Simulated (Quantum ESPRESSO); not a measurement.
# Carriers in Cu3TeBr (invented, antiperovskite type), part 5 of 7

Wanted: the gap, valleys, effective masses and constant-relaxation-time transport of Cu3TeBr (invented, antiperovskite type).

Quantum ESPRESSO 7.5; DFT PBE, scalar-relativistic, plane waves, SG15 norm-conserving pseudopotentials.

So far, gap on the ground-state mesh (eV): step 2 (a first look on a coarse mesh) 0.301; step 3 (relaxation) 1.33. The relaxed cell has a = 4.966 Å (conventional setting).

## Step 6: Bands along a path

Eigenvalues along a path through the zone show the dispersion between the points of the mesh.

A path through the symmetry points, for the eye.

File bands.in:

```
 &control
  verbosity = 'high'
    calculation='bands',
    prefix='x',
    outdir='./tmp',
    pseudo_dir='./pseudo',
 /
 &system
  nbnd = 51
    ibrav=0,
    nat=5,
    ntyp=3,
    ecutwfc=80.0,
    occupations='fixed',
 /
 &electrons
  diago_full_acc = .true.
  diago_thr_init = 1.0d-9
    conv_thr=1.0d-12,
    mixing_beta=0.7,
    electron_maxstep=100,
 /
ATOMIC_SPECIES
 Br     79.9040  Br.upf
 Te    127.6000  Te.upf
 Cu     63.5460  Cu.upf
CELL_PARAMETERS angstrom
     4.966254401    0.000000000    0.000000000
     0.000000000    4.966254401    0.000000000
     0.000000000    0.000000000    4.966254401
ATOMIC_POSITIONS crystal
 Br     0.000000000   0.000000000   0.000000000
 Te     0.500000000   0.500000000   0.500000000
 Cu     0.500000000   0.500000000   0.000000000
 Cu     0.500000000   0.000000000   0.500000000
 Cu     0.000000000   0.500000000   0.500000000
K_POINTS crystal
 50
   0.000000000  0.000000000  0.000000000 1
   0.000000000  0.062500000  0.000000000 1
   0.000000000  0.125000000  0.000000000 1
   0.000000000  0.187500000  0.000000000 1
   0.000000000  0.250000000  0.000000000 1
   0.000000000  0.312500000  0.000000000 1
   0.000000000  0.375000000  0.000000000 1
   0.000000000  0.437500000  0.000000000 1
      [... 42 more points cut here ...]
```

Launch:

```
> OMP_NUM_THREADS=1 mpirun -n 4 pw.x -nk 4 -in bands.in > bands.out
```

The program printed:

```text
[banner, memory and clock lines left out]
Program PWSCF v.7.5

     Atomic positions and unit cell read from directory:
     ./tmp/x.save/

     Message from routine setup:
     using ibrav=0 with symmetry is DISCOURAGED, use correct ibrav instead

     G-vector sticks info

     bravais-lattice index     =            0
     lattice parameter (alat)  =       9.3849  a.u.
     unit-cell volume          =     826.5773 (a.u.)^3
     number of atoms/cell      =            5
     number of atomic types    =            3
     number of electrons       =        80.00
     number of Kohn-Sham states=           51
     kinetic-energy cutoff     =      80.0000  Ry
     charge density cutoff     =     320.0000  Ry
     Exchange-correlation= PBE
                           (   1   4   3   4   0   0   0)

     celldm(1)=   9.384861  celldm(2)=   0.000000  celldm(3)=   0.000000
     celldm(4)=   0.000000  celldm(5)=   0.000000  celldm(6)=   0.000000

     crystal axes: (cart. coord. in units of alat)
               a(1) = (   1.000000   0.000000   0.000000 )
               a(2) = (   0.000000   1.000000   0.000000 )
               a(3) = (   0.000000   0.000000   1.000000 )

     reciprocal axes: (cart. coord. in units 2 pi/alat)
               b(1) = (  1.000000  0.000000  0.000000 )
               b(2) = (  0.000000  1.000000  0.000000 )
               b(3) = (  0.000000  0.000000  1.000000 )

     PseudoPot. # 1 for Br read from file:
     ./pseudo/Br.upf
     Pseudo is Norm-conserving, Zval =  7.0
     Using radial grid of  602 points,  6 beta functions with:
                l(1) =   0
                l(2) =   0
                l(3) =   1
                l(4) =   1
                l(5) =   2
                l(6) =   2

     PseudoPot. # 2 for Te read from file:
     ./pseudo/Te.upf
     Pseudo is Norm-conserving, Zval = 16.0
     Using radial grid of  602 points,  6 beta functions with:
                l(1) =   0
                l(2) =   0
                l(3) =   1
                l(4) =   1
                l(5) =   2
                l(6) =   2

     PseudoPot. # 3 for Cu read from file:
     ./pseudo/Cu.upf
     Pseudo is Norm-conserving, Zval = 19.0
     Using radial grid of  602 points,  6 beta functions with:
                l(1) =   0
                l(2) =   0
                l(3) =   1
                l(4) =   1
                l(5) =   2
                l(6) =   2

     atomic species   valence    mass     pseudopotential
     Br                7.00    79.90400     Br( 1.00)
     Te               16.00   127.60000     Te( 1.00)
     Cu               19.00    63.54600     Cu( 1.00)

     48 Sym. Ops., with inversion, found

   Cartesian axes

     site n.     atom                  positions (alat units)
         1        Br     tau(   1) = (   0.0000000   0.0000000   0.0000000  )
         2        Te     tau(   2) = (   0.5000000   0.5000000   0.5000000  )
         3        Cu     tau(   3) = (   0.5000000   0.5000000   0.0000000  )
         4        Cu     tau(   4) = (   0.5000000   0.0000000   0.5000000  )
         5        Cu     tau(   5) = (   0.0000000   0.5000000   0.5000000  )

   Crystallographic axes

     site n.     atom                  positions (cryst. coord.)
         1        Br     tau(   1) = (  0.0000000  0.0000000  0.0000000  )
         2        Te     tau(   2) = (  0.5000000  0.5000000  0.5000000  )
         3        Cu     tau(   3) = (  0.5000000  0.5000000  0.0000000  )
         4        Cu     tau(   4) = (  0.5000000  0.0000000  0.5000000  )
         5        Cu     tau(   5) = (  0.0000000  0.5000000  0.5000000  )

     number of k points=    50
                       cart. coord. in units 2pi/alat
        k(    1) = (   0.0000000   0.0000000   0.0000000), wk =   0.0400000
        k(    2) = (   0.0000000   0.0625000   0.0000000), wk =   0.0400000
        k(    3) = (   0.0000000   0.1250000   0.0000000), wk =   0.0400000
        k(    4) = (   0.0000000   0.1875000   0.0000000), wk =   0.0400000
        k(    5) = (   0.0000000   0.2500000   0.0000000), wk =   0.0400000
        k(    6) = (   0.0000000   0.3125000   0.0000000), wk =   0.0400000
        [...]

                       cryst. coord.
        k(    1) = (   0.0000000   0.0000000   0.0000000), wk =   0.0400000
        k(    2) = (   0.0000000   0.0625000   0.0000000), wk =   0.0400000
        k(    3) = (   0.0000000   0.1250000   0.0000000), wk =   0.0400000
        k(    4) = (   0.0000000   0.1875000   0.0000000), wk =   0.0400000
        k(    5) = (   0.0000000   0.2500000   0.0000000), wk =   0.0400000
        k(    6) = (   0.0000000   0.3125000   0.0000000), wk =   0.0400000
        [...]

     Dense  grid:    79885 G-vectors     FFT dimensions: (  54,  54,  54)

     Dynamical RAM for                 wfc:       7.77 MB

     Dynamical RAM for     wfc (w. buffer):       7.77 MB

     Dynamical RAM for           str. fact:       3.66 MB

     Dynamical RAM for           local pot:       0.00 MB

     Dynamical RAM for          nlocal pot:      13.72 MB

     Dynamical RAM for                qrad:       4.31 MB

     Dynamical RAM for          rho,v,vnew:       7.26 MB

     Dynamical RAM for           G-vectors:       5.18 MB

     Dynamical RAM for          h,s,v(r/c):       0.48 MB

     Dynamical RAM for          <psi|beta>:       0.07 MB

     Dynamical RAM for                 psi:      15.55 MB

     Dynamical RAM for                hpsi:      15.55 MB

     Dynamical RAM for      wfcinit/wfcrot:      15.61 MB

     The potential is recalculated from file :
     ./tmp/x.save/charge-density

     Starting wfcs are random

     Band Structure Calculation
     Davidson diagonalization with overlap

     Computing kpt #:     1  of    13 on this pool

     Computing kpt #:     2  of    13 on this pool

     Computing kpt #:     3  of    13 on this pool

     Computing kpt #:     4  of    13 on this pool

     Computing kpt #:     5  of    13 on this pool

     Computing kpt #:     6  of    13 on this pool

     Computing kpt #:     7  of    13 on this pool

     Computing kpt #:     8  of    13 on this pool

     Computing kpt #:     9  of    13 on this pool

     Computing kpt #:    10  of    13 on this pool

     Computing kpt #:    11  of    13 on this pool

     Computing kpt #:    12  of    13 on this pool

     Computing kpt #:    13  of    13 on this pool
     c_bands:  1 eigenvalues not converged

     ethr =  1.00E-09,  avg # of iterations = 58.8

     End of band structure calculation

          k = 0.0000 0.0000 0.0000 (  9939 PWs)   bands (ev):

  -103.9298-103.9297-103.9297 -61.5147 -61.5147 -61.5147 -61.2608 -61.2608
   -61.2608 -61.2607 -61.2607 -61.2607 -29.6920 -29.6920 -29.6471 -29.6471
   -29.6471  -6.1442  -4.7748   4.0013   4.0013   4.0013   5.2496   5.2496
     5.2496   5.4213   5.4213   5.5066   5.7299   5.7299   5.9538   5.9538
     5.9538   6.0297   6.0297   6.0297   6.1468   6.1468   6.1468   6.2007
     8.6203   8.6203   8.8931  14.4722  14.4722  14.4722  15.2068  15.2068
    15.2068  15.5615  15.5615

          k = 0.0000 0.0625 0.0000 (  9939 PWs)   bands (ev):

  -103.9298-103.9297-103.9297 -61.5147 -61.5147 -61.5147 -61.2608 -61.2608
   -61.2608 -61.2607 -61.2607 -61.2607 -29.6920 -29.6919 -29.6471 -29.6471
   -29.6471  -6.1413  -4.7705   3.8878   3.9980   3.9980   5.2487   5.2487
     5.2507   5.4118   5.4218   5.5081   5.7246   5.7354   5.9483   5.9483
     5.9538   6.0010   6.0010   6.0288   6.1889   6.1951   6.1951   6.1981
     8.6293   8.6912   8.9913  14.2730  14.2737  14.2737  15.1125  15.1125
    15.1299  15.5782  15.8547

          k = 0.0000 0.1250 0.0000 (  9955 PWs)   bands (ev):

  -103.9298-103.9297-103.9297 -61.5147 -61.5147 -61.5147 -61.2608 -61.2608
   -61.2608 -61.2607 -61.2607 -61.2607 -29.6920 -29.6916 -29.6471 -29.6470
   -29.6470  -6.1329  -4.7582   3.6145   3.9888   3.9888   5.2450   5.2450
     5.2536   5.2639   5.4230   5.5966   5.7474   5.7514   5.9054   5.9054
     5.9539   6.0035   6.0035   6.0262   6.1903   6.2664   6.2766   6.2766
     8.6554   8.8537   9.3125  13.8492  13.9133  13.9133  14.9200  14.9200
    14.9245  15.6282  16.4273

          k = 0.0000 0.1875 0.0000 (  9999 PWs)   bands (ev):

  -103.9298-103.9297-103.9297 -61.5147 -61.5147 -61.5147 -61.2608 -61.2608
   -61.2608 -61.2607 -61.2607 -61.2607 -29.6920 -29.6911 -29.6471 -29.6470
   -29.6470  -6.1205  -4.7392   3.2833   3.9753   3.9753   5.0718   5.2369
     5.2369   5.2580   5.4249   5.6642   5.7767   5.8089   5.8554   5.8554
     5.9539   6.0223   6.0377   6.0377   6.1774   6.3343   6.3559   6.3559
     8.6972   9.0614   9.8428  13.3852  13.5687  13.5687  14.6437  14.6656
    14.6656  15.7112  16.8270

     [... levels at further points cut ...]
          k = 0.5000 0.5000 0.0000 (  9972 PWs)   bands (ev):

  -103.9297-103.9297-103.9297 -61.5153 -61.5147 -61.5144 -61.2612 -61.2607
   -61.2607 -61.2607 -61.2607 -61.2603 -29.6906 -29.6876 -29.6469 -29.6469
   -29.6468  -6.0411  -4.4259   2.0592   2.0592   3.7290   4.9140   4.9140
     5.2464   5.5468   5.5468   5.6836   5.6930   5.6930   5.7416   6.0044
     6.0119   6.1085   6.1261   6.1261   6.7184   6.7379   7.2406   7.2406
     8.5661   9.2033  11.7965  11.7965  14.2543  14.2543  14.5259  14.5259
    14.5446  15.3940  17.3502

     XML data file, pseudopotentials, collected wavefunctions
```

It took 2.6 min on 4 MPI ranks of Arm Neoverse V2, shared host; peak memory 0.11 GiB; 10 min of CPU time.

The electronic bands at the labelled points (eV, zero at the Fermi or highest occupied level of the dense run; v1 is the highest filled band, c1 the lowest empty one):

```csv
point,v4,v3,v2,v1,c1,c2,c3,c4
Γ,-1.09,-1.09,-1.09,-1.04,1.38,1.38,1.65,7.23
halfway,-1.08,-0.86,-0.82,-0.82,1.51,2.06,3.28,5.71
X,-0.97,-0.79,-0.74,-0.74,1.68,2.72,4.82,5.60
halfway,-0.73,-0.64,-0.49,-0.20,1.73,3.16,3.77,5.02
M,-0.52,-0.50,0.00,0.00,1.33,1.96,4.56,4.56
halfway,-0.97,-0.68,-0.67,-0.36,1.74,3.22,3.48,4.52
Γ,-1.09,-1.09,-1.09,-1.04,1.38,1.38,1.65,7.23
halfway,-1.07,-0.44,-0.44,-0.27,3.29,3.29,3.88,4.07
R,-1.14,-0.56,-0.56,-0.56,3.96,3.96,3.96,6.89
halfway,-0.95,-0.62,-0.20,-0.15,3.23,3.37,3.47,4.06
X,-0.97,-0.79,-0.74,-0.74,1.68,2.72,4.82,5.60
jump to R,-1.14,-0.56,-0.56,-0.56,3.96,3.96,3.96,6.89
halfway,-0.97,-0.57,-0.28,-0.28,2.97,3.40,4.13,4.13
M,-0.52,-0.50,0.00,0.00,1.33,1.96,4.56,4.56
```

On this path the gap is direct, 1.33 eV, with the valence top at M and the conduction bottom at M.

[end of part 5 of 7]

[Launcher and loader lines and one remark on files are left out of these logs.]

[Logs are printed without paths, hosts, clocks, repeated set-up lines and the standing remarks that a program may print on its own settings, such as how far it seeks lower states.]

[Hosts, paths, dates, database ids (printed as entryN), source tags and the programs' standing remarks are cut or masked in the printed files.]
